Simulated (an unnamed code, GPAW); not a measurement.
# Ballistic transport through a Ge chain with a Si atom on top of one atom, cheap and dear, part 2 of 3

Aim: T(E), conductance and thermopower of a Ge chain with a Si atom on top of one atom, and what cheaper settings cost in accuracy.

GPAW 26.7.0 and the unnamed code; unnamed-code plane waves; Landauer transmission by layers, zero bias (the session's first sound run).

So far, transmission at the Fermi level (one spin): step 2 (plane-wave reference (LDA)) 2.65. Also open channels of the lead at the Fermi level (one spin): step 2 3.

### 4. Double-zeta polarised basis

Localised orbitals split the wire into layers that couple to their neighbours alone, which is what the Green's function method needs; double zeta with polarisation is the usual level for numbers.

This step: GPAW LCAO, PAW setups; Landauer transmission from Green's functions with principal layers (ASE), zero bias (GPAW 26.7.0).

Input file run.py:

```python
import json
import numpy as np
from ase import Atoms
from ase.transport.calculators import TransportCalculator
from gpaw import GPAW, FermiDirac
from gpaw.lcao.tools import get_lcao_hamiltonian
from scipy.linalg import eigh

# The junction with lead layers at both ends, along the third cell vector
device = Atoms(
    ['Ge', 'Ge', 'Ge', 'Ge', 'Ge', 'Ge', 'Si', 'Ge', 'Ge', 'Ge', 'Ge', 'Ge'],
    positions=[
        [4.50000, 4.50000, 1.17500],
        [4.50000, 4.50000, 3.52500],
        [4.50000, 4.50000, 5.87500],
        [4.50000, 4.50000, 8.22500],
        [4.50000, 4.50000, 10.57500],
        [4.50000, 4.50000, 12.92500],
        [6.66510, 4.50000, 12.92500],
        [4.50000, 4.50000, 15.27500],
        [4.50000, 4.50000, 17.62500],
        [4.50000, 4.50000, 19.97500],
        [4.50000, 4.50000, 22.32500],
        [4.50000, 4.50000, 24.67500]],
    cell=[[9.0, 0.0, 0.0], [0.0, 9.0, 0.0], [0.0, 0.0, 25.85]],
    pbc=True)

# One principal layer of the lead: the first 3 atoms of the device
lead = Atoms(
    ['Ge', 'Ge', 'Ge'],
    positions=[
        [4.50000, 4.50000, 1.17500],
        [4.50000, 4.50000, 3.52500],
        [4.50000, 4.50000, 5.87500]],
    cell=[[9.0, 0.0, 0.0], [0.0, 9.0, 0.0], [0.0, 0.0, 7.05]],
    pbc=True)

settings = dict(mode='lcao', basis='dzp', xc='PBE', h=0.2,
                occupations=FermiDirac(0.1), maxiter=250,
                mixer=dict(beta=0.1, nmaxold=8, weight=100.0),
                convergence=dict(density=0.0001))
energies = np.arange(-3, 3 + 1e-9, 0.075)
eta = 0.0001
n1, n2 = 1, 1
# k and -k transmit alike, so half of the mesh across the current serves
mesh = [(i, j) for i in range(n1) for j in range(n2) if (i, j) <= (-i % n1, -j % n2)]
weights = np.array([1 if (i, j) == (-i % n1, -j % n2) else 2 for i, j in mesh]) / (n1 * n2)

# [... helper functions left out ...]
fermi_lead = ground_state(lead, (1, 1, 16), 'lead.txt')
fermi_device = ground_state(device, (1, 1, 3), 'device.txt')
# [... loop over the mesh left out, but for ...]
        # Shift the lead onto the potential of the device's first layer
        shift = ((H[:, 0, 0] - H0[:, 0, 0]) / S0[0, 0]).real.mean()
# [...]
kT = 8.617333e-5 * 300
bias = [0.1, 0.2, 0.5, 1.0, 1.5, 2.0]
# [... integrals and printing left out ...]
```

Started as:

```sh
$ OMP_NUM_THREADS=1 OPENBLAS_NUM_THREADS=2 python run.py
```

Output:

```text
basis functions: device 156, principal layer 39
Fermi level: lead -3.5427 eV, device -3.4266 eV; lead shifted by 0.0203 eV
largest coupling past the next layer 9.77e-06 eV, largest misfit of the first layer 0.016 eV
  E-E_F (eV)   T (one spin)  [channel counts left out]
    -3.000    5.4375e-06
    -2.925    9.7955e-01
    -2.850    9.9491e-01
    -2.775    9.9787e-01
    -2.700    9.9883e-01
    -2.625    9.9920e-01
    -2.550    9.9935e-01
    -2.475    9.9942e-01
    -2.400    9.9946e-01
    -2.325    9.9947e-01
    -2.250    9.9948e-01
    -2.175    9.9948e-01
    -2.100    9.9948e-01
    -2.025    9.9948e-01
    -1.950    9.9948e-01
    -1.875    9.9947e-01
[...]
2.475    2.2560e+00
     2.550    2.2639e+00
     2.625    2.2630e+00
     2.700    2.2547e+00
     2.775    2.2409e+00
     2.850    2.2229e+00
     2.925    2.2020e+00
     3.000    2.1796e+00
conductance at 300 K: 2.6188 G0 a cell; thermopower 0.07333 uV/K
current from the zero-bias T(E) at 0.1 V: 20.287 uA
current from the zero-bias T(E) at 0.2 V: 40.558 uA
current from the zero-bias T(E) at 0.5 V: 101.1 uA
current from the zero-bias T(E) at 1.0 V: 200.04 uA
current from the zero-bias T(E) at 1.5 V: 294.56 uA
current from the zero-bias T(E) at 2.0 V: 382.17 uA
```

This step gave:

* conductance: 2.619 G₀
* largest coupling past the next principal layer: 9.77e-6 eV
* largest misfit of the first principal layer: 0.01587 eV
* shift that aligns the lead: 0.02025 eV
* basis functions of the junction: 156
* basis functions of a principal layer: 39
* transmission at the Fermi level (one spin): 2.620

One spin. Table of transmission, zone mean by energy, zero at the Fermi level:

energy (eV), transmission, zone mean and a bar:
```
    -3.00       0.00 
    -2.77       1.00 ###########
    -2.55       1.00 ###########
    -2.40       1.00 ###########
    -2.17       1.00 ###########
    -2.10       1.00 ###########
    -1.95       1.00 ###########
    -1.73       1.00 ###########
    -1.57       1.00 ###########
    -1.35       1.00 ###########
    -1.12       0.58 #######
    -0.90       2.17 #########################
    -0.75       2.32 ###########################
    -0.53       2.48 ############################
    -0.30       2.58 ##############################
    -0.07       2.62 ##############################
     0.00       2.62 ##############################
     0.07       2.62 ##############################
     0.30       2.58 ##############################
     0.53       2.51 #############################
     0.75       2.41 ############################
     0.90       2.33 ###########################
     1.12       2.17 #########################
     1.35       1.97 #######################
     1.57       1.78 ####################
     1.73       1.73 ####################
     1.95       1.87 #####################
     2.17       2.10 ########################
     2.40       2.24 ##########################
     2.55       2.26 ##########################
     2.77       2.24 ##########################
     3.00       2.18 #########################
```

Not self-consistent under bias; the bias window is split evenly. Table of current through one cell, from the zero-bias transmission by bias:

| bias (V) | current through one cell, from the zero-bias transmission (μA) |
| --- | --- |
| 0.100 | 20.3 |
| 0.200 | 40.6 |
| 0.500 | 101 |
| 1.000 | 200 |
| 1.500 | 295 |
| 2.000 | 382 |

Table of transmission of the three most open eigenchannels by energy, zero at the Fermi level:

| energy (eV) | channel 1 | channel 2 | channel 3 |
| --- | --- | --- | --- |
| -3.00 | 5.4e-6 | 0 | 0 |
| -2.85 | 0.995 | 0 | 0 |
| -2.70 | 0.999 | 0 | 0 |
| -2.55 | 0.999 | 0 | 0 |
| -2.33 | 0.999 | 0 | 0 |
| -2.17 | 0.999 | 0 | 0 |
| -2.02 | 0.999 | 0 | 0 |
| -1.88 | 0.999 | 0 | 0 |
| -1.73 | 0.999 | 0 | 0 |
| -1.57 | 0.999 | 1.9e-12 | 0 |
| -1.35 | 0.998 | 1.1e-12 | 0 |
| -1.20 | 0.986 | 8.4e-11 | 3.4e-11 |
| -1.05 | 0.959 | 0.835 | 0.170 |
| -0.90 | 0.987 | 0.787 | 0.398 |
| -0.75 | 0.994 | 0.783 | 0.541 |
| -0.60 | 0.997 | 0.794 | 0.645 |
| -0.38 | 0.998 | 0.830 | 0.730 |
| -0.23 | 0.998 | 0.854 | 0.750 |
| -0.07 | 0.999 | 0.871 | 0.750 |
| 0.00 | 0.999 | 0.876 | 0.745 |
| 0.07 | 0.999 | 0.879 | 0.738 |
| 0.23 | 0.999 | 0.879 | 0.716 |
| 0.38 | 0.999 | 0.874 | 0.685 |
| 0.60 | 0.999 | 0.858 | 0.623 |
| 0.75 | 0.999 | 0.845 | 0.568 |
| 0.90 | 0.999 | 0.832 | 0.499 |
| 1.05 | 0.999 | 0.817 | 0.414 |
| 1.20 | 0.999 | 0.802 | 0.309 |
| 1.35 | 0.999 | 0.785 | 0.188 |
| 1.57 | 0.999 | 0.753 | 0.0253 |
| 1.73 | 0.999 | 0.727 | 0.00662 |
| 1.88 | 0.999 | 0.694 | 0.110 |
| 2.02 | 0.999 | 0.654 | 0.300 |
| 2.17 | 0.999 | 0.605 | 0.499 |
| 2.33 | 0.999 | 0.659 | 0.548 |
| 2.55 | 0.999 | 0.817 | 0.448 |
| 2.70 | 0.999 | 0.881 | 0.374 |
| 2.85 | 0.999 | 0.924 | 0.300 |
| 3.00 | 0.999 | 0.952 | 0.229 |

At the Fermi level T is 2.62 against 2.65 in plane waves, which used another functional. Couplings past the next layer reach 9.8e-6 eV, small enough to drop; the matrix elements of the cell's first layer differ from the bulk lead's by up to 0.016 eV. That layer keeps its own values in the calculation, and only beyond it is the lead taken as perfect. The Fermi levels of lead and junction count from different zeros of potential, one for each periodic cell; with both set to zero, the small remaining shift is what aligns them. By hand: G = 2.619 × 77.48 μS = 203 μS, a resistance of 4.93 kΩ; at 0.1 V a linear junction would pass 20.3 μA, and the integral over the bias window gives 20.3 μA.

### 5. Single-zeta polarised basis

One radial function a shell plus polarisation makes the matrices smaller; the question is what that costs.

run.py, as its differences from that of step 4:

```diff
@@ -37,3 +37,3 @@
 
-settings = dict(mode='lcao', basis='dzp', xc='PBE', h=0.2,
+settings = dict(mode='lcao', basis='szp(dzp)', xc='PBE', h=0.2,
                 occupations=FermiDirac(0.1), maxiter=250,
```

Output:

```text
basis functions: device 108, principal layer 27
Fermi level: lead -4.0702 eV, device -3.9336 eV; lead shifted by 0.0206 eV
largest coupling past the next layer 9.47e-06 eV, largest misfit of the first layer 0.017 eV
  E-E_F (eV)   T (one spin)  [channel counts left out]
    -3.000    9.9578e-01
    -2.925    9.9549e-01
    -2.850    9.9551e-01
    -2.775    9.9569e-01
    -2.700    9.9593e-01
    -2.625    9.9620e-01
    -2.550    9.9648e-01
    -2.475    9.9675e-01
    -2.400    9.9701e-01
    -2.325    9.9726e-01
    -2.250    9.9749e-01
    -2.175    9.9771e-01
    -2.100    9.9791e-01
    -2.025    9.9810e-01
    -1.950    9.9827e-01
    -1.875    9.9843e-01
[...]
2.475    2.2179e+00
     2.550    2.2447e+00
     2.625    2.2611e+00
     2.700    2.2684e+00
     2.775    2.2682e+00
     2.850    2.2618e+00
     2.925    2.2504e+00
     3.000    2.2351e+00
conductance at 300 K: 2.6318 G0 a cell; thermopower -0.01935 uV/K
current from the zero-bias T(E) at 0.1 V: 20.388 uA
current from the zero-bias T(E) at 0.2 V: 40.759 uA
current from the zero-bias T(E) at 0.5 V: 101.58 uA
current from the zero-bias T(E) at 1.0 V: 200.83 uA
current from the zero-bias T(E) at 1.5 V: 295.05 uA
current from the zero-bias T(E) at 2.0 V: 378.3 uA
```

Numbers from this step:

- conductance: 2.632 G₀
- largest coupling past the next principal layer: 9.47e-6 eV
- largest misfit of the first principal layer: 0.01717 eV
- shift that aligns the lead: 0.02061 eV
- basis functions of the junction: 108
- basis functions of a principal layer: 27
- transmission at the Fermi level (one spin): 2.633

One spin. Table of transmission, zone mean by energy, zero at the Fermi level:

energy (eV), transmission, zone mean and a bar:
```
    -3.00       1.00 ###########
    -2.85       1.00 ###########
    -2.70       1.00 ###########
    -2.55       1.00 ###########
    -2.33       1.00 ###########
    -2.17       1.00 ###########
    -2.02       1.00 ###########
    -1.88       1.00 ###########
    -1.73       1.00 ###########
    -1.57       1.00 ###########
    -1.35       1.00 ###########
    -1.20       1.00 ###########
    -1.05       0.09 
    -0.90       2.03 #######################
    -0.75       2.24 #########################
    -0.60       2.39 ###########################
    -0.38       2.55 #############################
    -0.23       2.61 ##############################
    -0.07       2.63 ##############################
     0.00       2.63 ##############################
     0.07       2.63 ##############################
     0.23       2.61 ##############################
     0.38       2.58 #############################
     0.60       2.52 #############################
     0.75       2.46 ############################
     0.90       2.38 ###########################
     1.05       2.30 ##########################
     1.20       2.19 #########################
     1.35       2.06 #######################
     1.57       1.85 #####################
     1.73       1.76 ####################
     1.88       1.75 ####################
     2.02       1.85 #####################
     2.17       2.00 ######################
     2.33       2.13 ########################
     2.55       2.24 #########################
     2.70       2.27 ##########################
     2.85       2.26 ##########################
     3.00       2.24 #########################
```

Not self-consistent under bias; the bias window is split evenly. The current through one cell, from the zero-bias transmission by bias:

| bias (V) | current through one cell, from the zero-bias transmission (μA) |
| --- | --- |
| 0.100 | 20.4 |
| 0.200 | 40.8 |
| 0.500 | 102 |
| 1.000 | 201 |
| 1.500 | 295 |
| 2.000 | 378 |

Table of transmission of the three most open eigenchannels by energy, zero at the Fermi level:

| energy (eV) | channel 1 | channel 2 | channel 3 |
| --- | --- | --- | --- |
| -3.0000 | 0.996 | 0 | 0 |
| -2.7750 | 0.996 | 0 | 0 |
| -2.4750 | 0.997 | 0 | 0 |
| -2.2500 | 0.997 | 0 | 0 |
| -2.0250 | 0.998 | 0 | 0 |
| -1.7250 | 0.999 | 0 | 0 |
| -1.5000 | 0.999 | 2.8e-11 | 0 |
| -1.2750 | 0.999 | 1.4e-12 | 0 |
| -0.9750 | 0.963 | 0.667 | 0.234 |
| -0.7500 | 0.993 | 0.743 | 0.500 |
| -0.5250 | 0.997 | 0.790 | 0.667 |
| -0.2250 | 0.998 | 0.860 | 0.747 |
| 0.0000 | 0.999 | 0.887 | 0.747 |
| 0.2250 | 0.999 | 0.893 | 0.722 |
| 0.5250 | 0.999 | 0.880 | 0.662 |
| 0.7500 | 0.999 | 0.863 | 0.594 |
| 0.9750 | 0.999 | 0.843 | 0.499 |
| 1.2750 | 0.999 | 0.813 | 0.316 |
| 1.5000 | 0.999 | 0.786 | 0.137 |
| 1.7250 | 0.999 | 0.751 | 0.00552 |
| 2.0250 | 0.999 | 0.688 | 0.160 |
| 2.2500 | 0.999 | 0.624 | 0.444 |
| 2.4750 | 0.999 | 0.675 | 0.544 |
| 2.7750 | 0.999 | 0.850 | 0.420 |
| 3.0000 | 0.999 | 0.916 | 0.320 |

The conductance, 2.63 G₀, lies 0.5 % above that of the dzp run.

### 6. Minimal basis

The minimal basis is the cheapest rung: no second zeta and no polarisation.

run.py, as its differences from that of step 5:

```diff
@@ -37,3 +37,3 @@
 
-settings = dict(mode='lcao', basis='szp(dzp)', xc='PBE', h=0.2,
+settings = dict(mode='lcao', basis='sz(dzp)', xc='PBE', h=0.2,
                 occupations=FermiDirac(0.1), maxiter=250,
```

Output:

```text
basis functions: device 48, principal layer 12
Fermi level: lead -4.1360 eV, device -4.0235 eV; lead shifted by 0.0244 eV
largest coupling past the next layer 9.36e-06 eV, largest misfit of the first layer 0.017 eV
  E-E_F (eV)   T (one spin)  [channel counts left out]
    -3.000    9.9449e-01
    -2.925    9.9424e-01
    -2.850    9.9424e-01
[...]
2.925    2.2558e+00
     3.000    2.2457e+00
conductance at 300 K: 2.5974 G0 a cell; thermopower -0.1029 uV/K
current from the zero-bias T(E) at 0.1 V: 20.122 uA
current from the zero-bias T(E) at 0.2 V: 40.224 uA
current from the zero-bias T(E) at 0.5 V: 100.21 uA
current from the zero-bias T(E) at 1.0 V: 197.75 uA
current from the zero-bias T(E) at 1.5 V: 289.19 uA
current from the zero-bias T(E) at 2.0 V: 368.14 uA
```

Numbers from this step:

* conductance: 2.597 G₀
* largest coupling past the next principal layer: 9.36e-6 eV
* largest misfit of the first principal layer: 0.01679 eV
* shift that aligns the lead: 0.02436 eV
* basis functions of the junction: 48
* basis functions of a principal layer: 12
* transmission at the Fermi level (one spin): 2.599

One spin. Transmission, zone mean against energy, zero at the Fermi level:

energy (eV), transmission, zone mean and a bar from the least value:
```
    -3.00       0.99 
    -2.77       0.99 
    -2.55       1.00 
    -2.40       1.00 
    -2.17       1.00 
    -1.95       1.00 
    -1.73       1.00 
    -1.57       1.00 
    -1.35       1.00 
    -1.12       0.99 
    -0.90       1.70 #############
    -0.75       2.08 ####################
    -0.53       2.38 ##########################
    -0.30       2.53 #############################
    -0.07       2.59 ##############################
     0.00       2.60 ##############################
     0.07       2.60 ##############################
     0.30       2.57 #############################
     0.53       2.51 ############################
     0.75       2.42 ###########################
     0.90       2.34 #########################
     1.12       2.19 ######################
     1.35       2.00 ###################
     1.57       1.81 ###############
     1.73       1.75 ##############
     1.95       1.83 ################
     2.17       2.02 ###################
     2.40       2.18 ######################
     2.55       2.24 #######################
     2.77       2.27 ########################
     3.00       2.25 #######################
```

The conductance, 2.60 G₀, lies 0.8 % below that of the dzp run.

### 7. RPBE in the dzp basis: xc = "RPBE"

Back in the dzp basis, the functional changes from PBE to RPBE, to set the spread between functionals beside that between bases.

run.py, as its differences from that of step 6:

```diff
@@ -37,3 +37,3 @@
 
-settings = dict(mode='lcao', basis='sz(dzp)', xc='PBE', h=0.2,
+settings = dict(mode='lcao', basis='dzp', xc='RPBE', h=0.2,
                 occupations=FermiDirac(0.1), maxiter=250,
```

Output:

```text
basis functions: device 156, principal layer 39
Fermi level: lead -3.4566 eV, device -3.3432 eV; lead shifted by 0.0201 eV
largest coupling past the next layer 9.83e-06 eV, largest misfit of the first layer 0.017 eV
  E-E_F (eV)   T (one spin)  [channel counts left out]
    -3.000    3.6479e-07
    -2.925    2.1681e-01
    -2.850    9.8097e-01
[...]
2.925    2.1974e+00
     3.000    2.1748e+00
conductance at 300 K: 2.6101 G0 a cell; thermopower 0.09554 uV/K
current from the zero-bias T(E) at 0.1 V: 20.22 uA
current from the zero-bias T(E) at 0.2 V: 40.424 uA
current from the zero-bias T(E) at 0.5 V: 100.78 uA
current from the zero-bias T(E) at 1.0 V: 199.52 uA
current from the zero-bias T(E) at 1.5 V: 294.03 uA
current from the zero-bias T(E) at 2.0 V: 381.76 uA
```

Numbers from this step:

| Item | Value |
| --- | --- |
| conductance | 2.610 G₀ |
| largest coupling past the next principal layer | 9.83e-6 eV |
| largest misfit of the first principal layer | 0.01656 eV |
| shift that aligns the lead | 0.02015 eV |
| basis functions of the junction | 156 |
| basis functions of a principal layer | 39 |
| transmission at the Fermi level (one spin) | 2.611 |

One spin. Table of transmission, zone mean by energy, zero at the Fermi level:

| energy (eV) | transmission, zone mean |
| --- | --- |
| -3.00 | 3.6e-7 |
| -2.77 | 0.993 |
| -2.55 | 0.999 |
| -2.40 | 0.999 |
| -2.17 | 0.999 |
| -2.02 | 0.999 |
| -1.95 | 0.999 |
| -1.73 | 0.999 |
| -1.57 | 0.999 |
| -1.35 | 0.997 |
| -1.12 | 0.134 |
| -0.90 | 2.19 |
| -0.75 | 2.33 |
| -0.53 | 2.49 |
| -0.30 | 2.58 |
| -0.07 | 2.61 |
| 0.00 | 2.61 |
| 0.07 | 2.61 |
| 0.30 | 2.57 |
| 0.53 | 2.5 |
| 0.75 | 2.40 |
| 0.90 | 2.32 |
| 1.12 | 2.16 |
| 1.35 | 1.96 |
| 1.57 | 1.77 |
| 1.73 | 1.73 |
| 1.95 | 1.88 |
| 2.17 | 2.11 |
| 2.40 | 2.24 |
| 2.55 | 2.26 |
| 2.77 | 2.24 |
| 3.00 | 2.17 |

The conductance, 2.61 G₀, lies 0.3 % below that of the dzp run.

### 8. All levels side by side

The runs compared:

| no. | run | conductance (G₀) |
| --- | --- | --- |
| 1 | dzp | 2.619 |
| 2 | szp | 2.632 |
| 3 | sz | 2.597 |
| 4 | dzp RPBE | 2.610 |

(Part 2 of 3 ends here.)

[Logs are printed without paths, hosts, clocks, repeated set-up lines and the standing remarks that a program may print on its own settings, such as how far it seeks lower states.]

[Hosts, paths, dates, database ids (printed as entryN), source tags and the programs' standing remarks are cut or masked in the printed files.]
